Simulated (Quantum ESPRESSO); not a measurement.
Records of electronic-structure calculations.

## CaHf (Pm-3m): phonons by linear response

The structure is cubic, space group Pm-3m (No. 221). Conventional cell: a = 3.702 Å, b = 3.702 Å, c = 3.702 Å, α = 90.00°, β = 90.00°, γ = 90.00°. Ca has 8 Hf at 3.21 Å nearest. Nearest to Hf lie 8 Ca at 3.21 Å. Farther neighbours are not listed.

```yaml
method: DFT LDA, scalar-relativistic, plane waves, PseudoDojo norm-conserving pseudopotentials
program: Quantum ESPRESSO 7.5
settings_of_one_run: cutoff 60 Ry, 8×8×8 k-mesh, Gaussian occupations, smearing width 0.02 Ry, response threshold 1.00e-18, 2×2×2 q-mesh
notes: The structure was built from a prototype and need not be the compound’s stable phase. The most unstable solved mode lies at q = (0, -0.5, -0.5), on the zone boundary, so the distortion that it points to doubles the cell. These are harmonic frequencies at zero temperature: anharmonic shifts and linewidths and thermal expansion are left out. Spin-orbit coupling is left out, which can matter for the heavy elements here. In a metal the frequencies hang on the k mesh and the smearing, most of all near Kohn anomalies. The relaxation ran at 60 Ry, under the 72 Ry recommended for these files; the stress of so short a basis can leave the cell about one per cent too small. The q mesh stands for a supercell only 7.4 Å across, so branches between the solved wavevectors are rough.
space_group_after_relaxation: Pm-3m
volume_per_atom: 25.4 Å³
highest_optical_zone_centre_mode_no_lo_to_term: 183.9 cm⁻¹
q_mesh: 2×2×2
lowest_mode_on_the_q_mesh_acoustic_ones_at_the_zone_centre_apart: -75.0 cm⁻¹
imaginary_modes_on_the_q_mesh: yes
```

CaHf (Pm-3m) is unstable: a mode solved on the 2×2×2 mesh is imaginary, 75i cm⁻¹; its spectrum reaches 193 cm⁻¹. At the LDA level the optical modes of CaHf (Pm-3m) at the zone centre lie at 184 cm⁻¹.

Measured cost of this study's runs, whether or not they are used above (LDA, CaHf, 2 atoms, cutoff 60 Ry), on shared hosts:

| program | run | k-mesh | q-mesh | hardware | runs | wall time |
| --- | --- | --- | --- | --- | --- | --- |
| Quantum ESPRESSO's pw.x | SCF | 4×4×4 | – | 4 MPI ranks of Arm Neoverse V1 | 1 | 3.8 s |
| Quantum ESPRESSO's pw.x | cell relaxation | 8×8×8 | – | 4 MPI ranks of Arm Neoverse V1 | 2 | 37 to 80 s each |
| Quantum ESPRESSO's pw.x | SCF | 8×8×8 | – | 4 MPI ranks of Arm Neoverse V1 | 1 | 11 s |
| Quantum ESPRESSO's ph.x | phonons by linear response | 8×8×8 | 2×2×2 | 4 MPI ranks of Arm Neoverse V1 | 1 | 12 min |
| Quantum ESPRESSO's q2r.x | real-space force constants | 8×8×8 | 2×2×2 | 1 thread of Arm Neoverse V1 | 1 | 0.46 s |
| Quantum ESPRESSO's matdyn.x | phonon dispersion | 8×8×8 | 2×2×2 | 1 thread of Arm Neoverse V1 | 2 | 0.46 to 0.47 s each |
| Quantum ESPRESSO's matdyn.x | phonon density of states | 8×8×8 | 2×2×2 | 1 thread of Arm Neoverse V1 | 1 | 4.2 s |
| Quantum ESPRESSO's dynmat.x | zone-centre modes, IR and Raman | 8×8×8 | – | 1 thread of Arm Neoverse V1 | 2 | 0.45 s each |
| Quantum ESPRESSO's dynmat.x | zone-centre modes, IR and Raman (altered settings) | 8×8×8 | – | 1 thread of Arm Neoverse V1 | 1 | 0.45 s |

Each time is that of one step. Some steps read the files of earlier runs, which need not all be listed here.

[Host names and launcher messages were left out of these logs when they were recorded.]

[Logs are printed without paths, hosts, clocks, repeated set-up lines and the standing remarks that a program may print on its own settings, such as how far it seeks lower states.]

[Hosts, paths, dates, database ids (printed as entryN), source tags and the programs' standing remarks are cut or masked in the printed files.]
